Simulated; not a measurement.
# Pt chain started as a dimerised line: period, moment and channels by functional, part 2 of 4

Aim: how far do the period, the moment and the conductance of the Pt chain started as a dimerised line depend on the functional, the datasets and spin-orbit coupling, and at what cost?

DFT PBE, plane waves, PAW; relaxation of a chain's period (the session's first sound run).

So far. Step 2 (Relaxing the period, level PBE, cutoff 420 eV): The cell's length comes to 4.701 Å with no moment. The two atoms stand evenly on a line, so the true period is half of it.

## (3) Bands of the perfect wire, level PBE, cutoff 420 eV

This step: DFT PBE, plane waves, PAW; channels and complex bands of a perfect chain.

At the relaxed period the Bloch states of the perfect chain are found at each energy: those that move forward count the open channels, and those that decay describe how a disturbance dies away inside the wire itself. An energy step of 0.035 eV is under the 0.039 eV that the program asks for its thermal average at 300 K.

Input file input.yaml:

```yaml
crystal:
  lattice:
    - [7.5, 0.0, 0.0]
    - [0.0, 7.5, 0.0]
    - [0.0, 0.0, 4.7013870203]
  atoms:
    - { symbol: Pt, position: [0.5, 0.5, 0.975000348] }
    - { symbol: Pt, position: [0.5, 0.5, 0.474999652] }
kpoints:
  mp_grid: { grid: [1, 1, 18] }
  band_path: { path: ["Γ", Z], npoints: 60 }
scf:
  occupations: { method: fermi_dirac, width: 0.05 }
hamiltonian:
  xc: pbe
output:
  transmission:
    e_range: [-2, 2]
    de: 0.035
    kmesh: [1, 1]
    reduced_basis: true
    leads: [[0, 0]]
  dos: { projected: true, e_range: [-6, 4] }
  write_potential: true
  write_density: true
  volumetric_format: npy
  elf: true
```

On the command line:

```console
dft run input.yaml --threads 4 --pin off --max-ram 8192MiB --backend cpu --events-out ev --progress --plain --runs-dir out
```

Numbers of over 12 decimals in the logs are rounded to 6 here.

What it wrote:

```text
Warning: the atoms were moved onto the symmetric positions of the space group found under crystal.symmetry.tolerance 1.0e-5 (fractional; no operation is sought that the atoms, as they stand in a round, miss by more than twice it, and no atom is moved by as much as it), and the run uses the moved positions. Before a round's move an operation carried an atom to 3.27e-6 Å from where it should land, the largest such dist [...]
[...]
Crystal: 2 atoms, lattice volume = 264.453 Å³
Basis set: ecut = 420 eV, 5191 PW (Γ)
Bands: 22, of which v1, the nominal top of the filled ones, is band 18 counted from 1 (17 counted from 0)
Symmetry: 32 space group operations
[...]
k-points: 10 of 18
[...]
SCF iter   1: F=—  HF=-25040.838901 eV  |F-HF|=—  |Δ(HF+E_count)|=         —  Δρ=6.35e-3  dr2=6.25e-2  ethr=1.77e-3  ⟨swp⟩=6.3  Hψ=1045  notcnv=0
[...]
SCF iter   6: F=-25040.844235 eV  HF=-25040.844235 eV  |F-HF|=1.17e-8  |Δ(HF+E_count)|=   7.12e-8  Δρ=1.37e-6  dr2=6.78e-9  ethr=2.78e-10  ⟨swp⟩=4.9  Hψ=751  notcnv=0
SCF 1 converged in 6 iterations: F = -25040.844235 eV  dr2 = 6.78e-9
[...]
NSCF: frozen V_eff on 61 k-points
transmission: 6 of 36 steps passed
transmission: 12 of 36 steps passed
[...]
transmission: 36 of 36 steps passed
WARN: The output density's exchange-correlation potential varies sharply where the density is thin. Do not read a vacuum level from v_tot or v_xc, or from such a field of the output density. On a cell that repeats whose density bears no net charge and no dipole along the vacuum's axis use v_es (v_loc + v_h of the components); under efield.dipole_correction with no amplitude use v_es + v_field, which holds any externa [...]
SCF converged after 6 iterations
Free energy (F): -25040.844235 eV
[...]
Internal energy: -25040.828242 eV  (E = F + TS)
E sigma→0 (E₀):  -25040.836238 eV
Entropy (-TS):   -0.015993 eV (-7.996 meV/atom)
Fermi energy:    -2.795127 eV
[...]
--- Band table (eV; the first three rows and the last of 10) ---
  k-point 0: bands = [... 14 lower, -3.2533, -3.2525, -2.4461, -1.8743, -1.8743, 0.7791, 0.7791, 2.3758]
  k-point 1: bands = [... 14 lower, -3.2630, -3.2621, -2.4757, -1.9620, -1.9620, 0.8506, 0.8506, 2.1221]
  k-point 2: bands = [... 14 lower, -3.2917, -3.2908, -2.5641, -2.2001, -2.2001, 1.0421, 1.0421, 1.4833]
  k-point 9: bands = [... 14 lower, -3.8553, -3.8553, -3.8527, -3.8527, -3.3717, -3.3717, 3.5258, 3.5258]
--- Transmission ---
  basis      : 497 plane waves across, 6 finite elements along
  points     : 1, standing for a mesh of 1 x 1
  filling    : by the input's occupations and mesh, since the crystals that have channels conduct as metals do. If one of these is a semiconductor, that mesh has misplaced its level
  energies   : 115 from -2.000000 to 1.990000 eV about the Fermi level, 0.035000 eV apart; the leads are filled to 0.000000 eV, and channels, transmission and decay are at -0.005000 eV
  crystal 0  : Pt2, at the sites [0, 0], period 4.7014 Å: whole cells are its period
    offset         : up to 0.0000 Å between an atom of the period and one for which it stands
    filled         : 11.8 meV under the level at which it is neutral
    channels       : 4.000000e0 a spin
    conductance    : 5.5098e14 S/m² at 300 K; may be off by some 0.0 % by where its bands' edges are placed, 0.0 % from the distance to neutral
```

It took 11 s on 4 threads of Arm Neoverse V2, shared host; peak memory 0.52 GiB; 39 s of CPU time.

In the SCF lines HF is the Harris–Foulkes energy and dr2 the Hartree energy of the density residual, in eV; the loop may stop once dr2 is under the threshold and the program's other checks hold. Hψ counts applications of the Hamiltonian.

Numbers from this step:

| Item | Value |
| --- | --- |
| energy at zero smearing | -25040.8362 eV |
| channels at the energy nearest the Fermi level, one spin | 4 |
| conductance of the lead as this run defines it | 4.000 G₀ |
| band gap | 0 eV |

The open channels of the lead, one spin by energy, zero at the Fermi level:

```
energy (eV)  open channels of the lead, one spin
     -2.000                                    3
     -1.790                                    3
     -1.615                                    4
     -1.405                                    6
     -1.195                                    6
     -0.985                                    6
     -0.810                                    6
     -0.600                                    6
     -0.390                                    4
     -0.215                                    4
     -0.005                                    4
      0.205                                    4
      0.415                                    3
      0.590                                    3
      0.800                                    3
      1.010                                    1
      1.185                                    1
      1.395                                    1
      1.605                                    1
      1.815                                    1
```

The slowest values at each energy, most degenerate partners merged, listed up to 1.5 1/Å. The Im kz of the slowest decaying states by energy, zero at the Fermi level:

```
energy (eV)  decay 1 (Å⁻¹)  decay 2 (Å⁻¹)  decay 3 (Å⁻¹)  decay 4 (Å⁻¹)
    -2.0000          0.278          0.511          0.515           1.42
    -1.7550          0.326          0.331           1.40           1.40
    -1.5100           1.37           1.38              -              -
    -1.2650           1.35           1.36              -              -
    -0.9850           1.32           1.33           1.48              -
    -0.7400           1.30           1.30           1.46              -
    -0.4950           1.28           1.28           1.43              -
    -0.2500          0.331          0.331           1.25           1.25
    -0.0050          0.470          0.471           1.23           1.23
     0.2400          0.564          0.564           1.20           1.20
     0.4850          0.158          0.635          0.636           1.17
     0.7650          0.272          0.700          0.700           1.14
     1.0100         0.0727          0.338          0.746          0.746
     1.2550          0.135          0.389          0.785          0.785
     1.5000          0.169          0.430          0.819          0.819
     1.7450          0.191          0.465          0.848          0.848
```

The electronic bands at the labelled points (eV, zero at the Fermi level):

```
  point  band 16  band 17  band 18  band 19  band 20  band 21  band 22
      Γ    -0.46     0.35     0.92     0.92     3.57     3.57     5.17
halfway    -0.64    -0.35    -0.35    -0.25     2.08     4.58     4.58
      Z    -1.06    -1.06    -1.06    -0.58    -0.58     6.32     6.32
```

Valence density in the ca plane at fractional y = 0.500, with atoms of Pt within 0.2 Å of it. It is the smooth field of the valence electrons, not physical close to the nuclei.

Ten steps, logarithmic in the rise over the least value, from '_' (0 e/Å³) to '@' (11 e/Å³), each cell a mean:
```
____________________________
____________________________
____________________________
____________________________
____________________________
____________________________
............................
----::::::--------::::::----
##++----==++####++----==++##
@@##++==++%%@@@@##++==++%%@@
@@%%**==**%%@@@@%%**==**%%@@
@@%%++==**%%@@@@%%++==**%%@@
%%**==--==**%%%%**==--==**%%
++==::::--==++++==::::--==++
::::......::::::::......::::
..__________....__________..
____________________________
____________________________
____________________________
____________________________
____________________________
____________________________
```
Columns run along c (4.7 Å), rows up along a (7.5 Å). Atoms in or near the plane, at fractional coordinates: Pt at (0.98, 0.50), Pt at (0.48, 0.50).

Electrostatic potential energy in the ca plane at fractional y = 0.500, with atoms of Pt within 0.2 Å of it. With pseudopotentials it is smooth inside the atoms' cores, unlike the true potential.

Ten even steps from '_' (-77 eV) to '@' (3 eV), each cell a mean:
```
@@@@@@@@@@@@@@@@@@@@@@@@@@@@
@@@@@@@@@@@@@@@@@@@@@@@@@@@@
@@@@@@@@@@@@@@@@@@@@@@@@@@@@
@@@@@@@@@@@@@@@@@@@@@@@@@@@@
@@@@@@@@@@@@@@@@@@@@@@@@@@@@
@@@@@@@@@@@@@@@@@@@@@@@@@@@@
@@@@@@@@@@@@@@@@@@@@@@@@@@@@
%%@@@@@@@@@@%%%%@@@@@@@@@@%%
==**%%@@%%**====**%%@@%%**==
__--**%%**::____--**%%**::__
__..++##++______..++##++____
__::**%%++..____::**%%++..__
::++##%%##==::::++##%%##==::
##%%@@@@@@%%####%%@@@@@@%%##
@@@@@@@@@@@@@@@@@@@@@@@@@@@@
@@@@@@@@@@@@@@@@@@@@@@@@@@@@
@@@@@@@@@@@@@@@@@@@@@@@@@@@@
@@@@@@@@@@@@@@@@@@@@@@@@@@@@
@@@@@@@@@@@@@@@@@@@@@@@@@@@@
@@@@@@@@@@@@@@@@@@@@@@@@@@@@
@@@@@@@@@@@@@@@@@@@@@@@@@@@@
@@@@@@@@@@@@@@@@@@@@@@@@@@@@
```
Columns run along c (4.7 Å; values clipped at the 3rd and 97th percentile), rows up along a (7.5 Å). Atoms in or near the plane, at fractional coordinates: Pt at (0.98, 0.50), Pt at (0.48, 0.50).

ELF in the ca plane at fractional y = 0.500, with atoms of Pt within 0.2 Å of it. It is the smooth field of the valence electrons, not physical close to the nuclei.

Ten even steps from '_' (0.00) to '@' (0.69), each cell a mean:
```
____________________________
____________________________
____________________________
..__________....__________..
::..........::::..........::
--::::..::::----::::..::::--
==----------====----------==
++==========++++==========++
##++======**####++======**##
@@##++==++%%@@@@##++==++%%@@
@@@@++==**@@@@@@@@++==**@@@@
@@%%++==++%%@@@@%%++==++%%@@
%%**======**%%%%**======**%%
**==========****==========**
====------========------====
----::::::--------::::::----
::::......::::::::......::::
....______........______....
____________________________
____________________________
____________________________
____________________________
```
Columns run along c (4.7 Å), rows up along a (7.5 Å). Atoms in or near the plane, at fractional coordinates: Pt at (0.98, 0.50), Pt at (0.48, 0.50).

By hand: the program gives 5.5098 × 10^14 S/m² over the cell's cross-section of 56.25 Å² = 5.625 × 10^-19 m², so one cell conducts 3.099 × 10^-4 S. Divided by G0 = 2e²/h = 7.748 × 10^-5 S this is 4.00 G0, a resistance of 3.23 kΩ.

At the computed energy nearest the Fermi level there are 4 channels a spin, and the thermal average gives 4.00 G₀.

## (4) The relaxed wire, cutoff 500 eV

This step: DFT r2SCAN, plane waves, PAW; relaxation of a chain's period.

The relaxation is repeated under another functional. r2SCAN also reads the kinetic-energy density; it often gives larger moments and wider gaps than PBE, at a higher cost. Against the first PBE run of this kind, the cutoff is 500 eV against 420.

Input file input.yaml:

```yaml
crystal:
  lattice:
    - [7.5, 0.0, 0.0]
    - [0.0, 7.5, 0.0]
    - [0.0, 0.0, 5.168]
  atoms:
    - { symbol: Pt, position: [0.5, 0.5, 0.0], spin: 0.6 }
    - { symbol: Pt, position: [0.5, 0.5, 0.45], spin: 0.6 }
magnetization:
  spin_polarized: true
kpoints:
  mp_grid: { grid: [1, 1, 16] }
scf:
  occupations: { method: fermi_dirac, width: 0.05 }
hamiltonian:
  xc: r2scan
relax:
  cell: { fix: [a, b, alpha, beta, gamma] }
  max_steps: 60
```

What it wrote:

```text
[...]
Crystal: 2 atoms, lattice volume = 290.700 Å³
Basis set: ecut = 500 eV, 7379 PW (Γ), exchange–correlation on 240×240×160 points (64 copies of the dense FFT grid, shifted against one another)
Bands: 23, of which v1, the nominal top of the filled ones, is band 18 counted from 1 (17 counted from 0)
Symmetry: 16 space group operations
[...]
0.000000      -0.093333       0.000000
        0.000000       0.000000      -0.001880
  P = ⅓ Tr σ = -0.0628 GPa (-0.628 kbar)
--- Relaxed structure (5 steps of the walk, 5 accepted, 1 SCFs on fresh bases) ---
[...]
cell:  # Å, volume = 261.4615 Å³
    - [7.5, 0.0, 0.0]
    - [0.0, 7.5, 0.0]
    - [0.0, 0.0, 4.648205]
  atoms:
    - { symbol: Pt, position: [0.5, 0.5, -0.024999] }
    - { symbol: Pt, position: [0.5, 0.5, 0.474999] }
[key lines of the parts left out:]
SCF converged after 11 iterations
Magnetization: -0.0000 μB (18.0000 up, 18.0000 down)
Free energy (F): -25067.742039 eV
Fermi energy:    -2.912775 eV
```

The job ended after 61 s (4 threads; peak memory 1.2 GiB; 3.8 min of CPU time).

Step by step:

```
step  energy less that of the first step (eV)  largest force component (eV/Å)  pressure (GPa)  volume (Å³)
   1                                   0.0000                          1.5570           -0.88       290.70
   2                                  -0.7095                          0.8317           -1.68       276.65
   3                                  -1.0056                          0.7270           -0.20       262.48
   4                                  -1.0154                          0.0195           -0.05       261.41
   5                                  -1.0154                          0.0002           -0.06       261.46
  6*                                  -1.0136                          0.0002           -0.06       261.46
```

Relaxation steps marked * repeat the geometry before them on a plane-wave basis chosen anew for their cell, so energy and pressure can jump there.

The run keeps the 16 symmetry operations that it works with, so distortions that break them were not tested.

```
cell as run  before  after   change
      c (Å)   5.168  4.648  -10.1 %
```

The atoms that moved most (Å, along periodic axes as changes of fractional coordinates times the final cell, across vacuum about the mean position):

```
atom     dx     dy      dz  length
 Pt1  0.000  0.000  -0.116   0.116
 Pt2  0.000  0.000   0.116   0.116
```

The relaxed structure:

```xyz
2
Lattice="7.5000 0.0000 0.0000 0.0000 7.5000 0.0000 0.0000 0.0000 4.6482" Properties=species:S:1:pos:R:3
Pt    3.7500    3.7500   -0.1162
Pt    3.7500    3.7500    2.2079
```

The cell's length comes to 4.648 Å, -1.1 % against the first run, with no moment. The two atoms stand evenly on a line, so the true period is half of it.

## (5) The wire at its relaxed period, level r2SCAN, cutoff 500 eV

This step: DFT r2SCAN, plane waves, PAW; channels and complex bands of a perfect chain.

The channels are counted again under r2SCAN, at the period that it gave. Its window is narrower, to save time.

Input file input.yaml:

```yaml
crystal:
  lattice:
    - [7.5, 0.0, 0.0]
    - [0.0, 7.5, 0.0]
    - [0.0, 0.0, 4.6482050157]
  atoms:
    - { symbol: Pt, position: [0.5, 0.5, 0.975000689] }
    - { symbol: Pt, position: [0.5, 0.5, 0.474999311] }
kpoints:
  mp_grid: { grid: [1, 1, 18] }
  band_path: { path: ["Γ", Z], npoints: 60 }
scf:
  occupations: { method: fermi_dirac, width: 0.05 }
hamiltonian:
  xc: r2scan
output:
  transmission:
    e_range: [-0.7, 0.7]
    de: 0.035
    kmesh: [1, 1]
    reduced_basis: true
    leads: [[0, 0]]
  dos: { projected: true, e_range: [-6, 4] }
```

What it wrote:

```text
[...]
Crystal: 2 atoms, lattice volume = 261.462 Å³
Basis set: ecut = 500 eV, 6633 PW (Γ), exchange–correlation on 240×240×144 points (64 copies of the dense FFT grid, shifted against one another)
Bands: 22, of which v1, the nominal top of the filled ones, is band 18 counted from 1 (17 counted from 0)
Symmetry: 32 space group operations
[...]
k-points: 10 of 18
[...]
k-point 9: bands = [... 14 lower, -4.1308, -4.1308, -4.1290, -4.1290, -3.5069, -3.5069, 3.8542, 3.8542]
--- Transmission ---
  basis      : 593 plane waves across, 7 finite elements along
  points     : 1, standing for a mesh of 1 x 1
[...]
crystal 0  : Pt2, at the sites [0, 0], period 4.6482 Å: whole cells are its period
[...]
filled         : 29.7 meV under the level at which it is neutral
    channels       : 4.000000e0 a spin
[...]
[key lines of the parts left out:]
SCF converged after 6 iterations
Free energy (F): -25067.741927 eV
Fermi energy:    -2.909678 eV
```

It took 14 s on 4 threads; peak memory 0.92 GiB; 50 s of CPU time.

Table of open channels of the lead, one spin by energy, zero at the Fermi level:

```
energy (eV)  open channels of the lead, one spin
     -0.700                                    6
     -0.630                                    6
     -0.560                                    4
     -0.490                                    4
     -0.420                                    4
     -0.350                                    4
     -0.315                                    4
     -0.245                                    4
     -0.175                                    4
     -0.105                                    4
     -0.035                                    4
      0.000                                    4
      0.035                                    4
      0.105                                    4
      0.175                                    4
      0.245                                    4
      0.315                                    4
      0.350                                    4
      0.420                                    3
      0.490                                    3
      0.560                                    3
      0.630                                    3
      0.700                                    3
```

At the computed energy nearest the Fermi level there are 4 channels a spin, and the thermal average gives 4.00 G₀.

(Part 2 of 4 ends here.)

[Logs are printed without paths, hosts, clocks, repeated set-up lines and the standing remarks that a program may print on its own settings, such as how far it seeks lower states.]

[Hosts, paths, dates, database ids (printed as entryN), source tags and the programs' standing remarks are cut or masked in the printed files.]
